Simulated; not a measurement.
# Dipole repulsion and the weakening of the Na bond on Al(100) between 1/9 and 1/4 monolayer

Alkali layers are put on metals to lower the work function, but the more densely the atoms sit, the more easily they come off. For Na on Al(100) I want to know how much of this weakening, between 1/9 and 1/4 monolayer (ML), is repulsion between the surface dipoles. The work functions give the dipoles, so I can estimate the repulsion by hand and hold it against a difference of total energies. That difference is a small remainder of very large numbers, and I don't want to trust it unchecked.

| quantity | symbol | value | unit | origin |
| --- | --- | --- | --- | --- |
| area of the 1×1 cell | A_1 | 8.201 | Å² | from the measured lattice constant |
| work function of the clean face | φ_0 | 4.293 | eV | computed [1] |
| work function at 1/9 ML | φ_1 | 2.700 | eV | computed [1] |
| work function at 1/4 ML | φ_2 | 1.668 | eV | computed [1] |
| lattice sum Σ 1/r³ over a square net, in units of n^(3/2) | S | 9.034 | – | pure number |
| total energy of the clean slab, 1×1 cell | E_clean | −2149.0408 | eV | computed [1] |
| total energy of the cell of 9 surface atoms with one Na | E_1 | −20828.246 | eV | computed [1] |
| total energy of the cell of 4 surface atoms with one Na | E_2 | −10082.894 | eV | computed [1] |

[1] Computed: unnamed code, plane-wave DFT, PBE, built-in PAW.

Constants: e^2/4πε_0 = 14.4 eV Å.

## From work function to dipole

I treat each adatom as a charge q at height d above the image plane, with dipole μ = qd. A sheet of n such dipoles per area, positive end outwards, shifts the work function by the Helmholtz relation

Δφ = −e n μ/ε₀

With μ in e Å and k = e²/4πε₀ = 14.4 eV Å, this is μ = −Δφ/(4πk n). There is one adatom per nine surface cells at the lower coverage and one per four at the higher.

n₁ = 1/(9 × 8.201 Å²) = 0.01355 Å⁻²

μ₁ = −(2.700 − 4.293)/(4π × 14.4 × 0.01355) = 1.593/2.452 = 0.650 e Å

n₂ = 1/(4 × 8.201 Å²) = 0.03048 Å⁻²

μ₂ = −(1.668 − 4.293)/(4π × 14.4 × 0.03048) = 2.625/5.516 = 0.476 e Å

The dipole shrinks as the layer fills, so I can't treat it as rigid.

## The energy of a polarisable layer

Two adatoms a distance r apart repel directly, and each is attracted by the other's image:

(q²/4πε₀) [1/r − 1/√(r² + 4d²)] ≈ 2μ²/(4πε₀r³)

The last form needs r to be large beside d. I sum over the square net and give each adatom half of every pair, which leaves μ²S n^(3/2)/(4πε₀) per adatom.

To let the dipole respond, I add the cost of pulling it away from its lone value μ₀, assuming a linear response with polarisability α:

U(μ) = (μ − μ₀)²/2α + μ²S n^(3/2)/(4πε₀)

Setting the derivative to zero gives Topping's result, in which 1/μ is linear in n^(3/2):

1/μ = 1/μ₀ + 2αS n^(3/2)/(4πε₀μ₀)

Put back into U, it gives the energy per adatom, deformation included:

U = μμ₀S n^(3/2)/(4πε₀)

The two dipoles fix the straight line, and its intercept gives μ₀:

μ₀ = (n₂^(3/2) − n₁^(3/2))/(n₂^(3/2)/μ₁ − n₁^(3/2)/μ₂)

μ₀ = 0.003744/(0.008187 − 0.003314) = 0.003744/0.004873 = 0.768 e Å

Two points always lie on a line, so I look at the next coverage to see how far the law reaches.

Work function against coverage: the other members of the series, which the estimate doesn't use (computed: unnamed code, plane-wave DFT, PBE, built-in PAW):

| coverage (ML) | φ (eV) |
| --- | --- |
| 0.5000 | 2.749 |

At 1/2 ML the work function has risen again. Its shift from the clean face, 2.749 − 4.293, is about −1.5 eV, smaller than at 1/4 ML although there are twice as many adatoms. The dipole has therefore dropped to about 0.3 of μ₂. Topping's line can't do that: doubling n multiplies only the second term of 1/μ, by about 2.8, so μ should stay above 1/2.8 of μ₂, which is more than a third. The model has failed by 1/2 ML. I suspect overlap of the Na 3s states, which turns separate adatoms into a metallic layer. I keep the estimate to the two lower coverages.

## The repulsion

U₁ = 14.4 × 9.034 × 0.650 × 0.768 × 0.01355^(3/2) = 0.102 eV

U₂ = 14.4 × 9.034 × 0.476 × 0.768 × 0.03048^(3/2) = 0.253 eV

ΔU = 0.253 − 0.102 = 0.151 eV

Not all of this is electrostatic energy between the dipoles as they stand. That part is the fraction μ/μ₀ of each U, roughly 0.09 eV at 1/9 ML and 0.16 eV at 1/4 ML. Its growth makes up only about half of ΔU; the rest is the cost of deforming the dipoles. A rigid-dipole formula fed with the actual μ₁ and μ₂ would have missed that half.

## The total energies

An adsorption energy needs the energy of a free Na atom, but the change between two coverages doesn't, because each cell holds one Na. I subtract the clean slab, cell for cell:

ΔE_ad = (E₂ − 4E_clean) − (E₁ − 9E_clean)

ΔE_ad = [−10082.894 + 4 × 2149.0408] − [−20828.246 + 9 × 2149.0408] = 0.148 eV

The positive sign means weaker binding at 1/4 ML.

| quantity | this estimate | held against | unit | estimate less reference |
| --- | --- | --- | --- | --- |
| change of adsorption energy | 0.151 | 0.148 (a) | eV | +0.0030 |

(a) Full calculation: the total energies in the data.

## What I take from it

The two agree. The numerical noise of the total energies, from a thin slab, is some hundredths of an eV, so the difference has no meaning. Within this PBE calculation, dipole repulsion, with the depolarisation it forces, accounts for the whole weakening to within about a fifth. A smaller contribution of another kind could hide in that margin.

The estimate itself is no sharper. ΔU is proportional to μ₀ when μ₁ and μ₂ are held fixed, so an error of a tenth in the extrapolation moves it by about 0.015 eV. The point-dipole form errs towards too much repulsion: the next term of the expansion multiplies each pair energy by 1 − 3d²/r². If d is about 1 Å, which is my guess, this takes roughly 0.01 eV off U₂ and less off U₁.

The total energies describe Na sitting on an intact Al surface. On warm aluminium, Na can replace surface atoms, and a measured heat of adsorption would then include that rearrangement too.

The same law also gives the response of a lone adatom to an applied electric field, with the field taking the place of the neighbours. Apart from the sign, the slope of its adsorption energy at zero field is the lone dipole, and the curvature is the polarisability. Computing that would test μ₀ without extrapolation, and with it the linear response on which half of my estimate rests.

Measured cost of this study's runs, whether or not they are used above (PBE, cutoff 420 eV), all on 2 threads of Arm Neoverse N1, shared host:

| run | formula | atoms | k-mesh | wall time |
| --- | --- | --- | --- | --- |
| relaxation of atoms | Al | 4 | 12×12×1 | 11 s |
| relaxation of atoms | NaAl36 | 37 | 4×4×1 | 6.1 min |
| relaxation of atoms and DOS | NaAl16 | 17 | 6×6×1 | 2.2 min |
| relaxation of atoms and DOS | NaAl8 | 18 | 6×6×1 | 2.3 min |
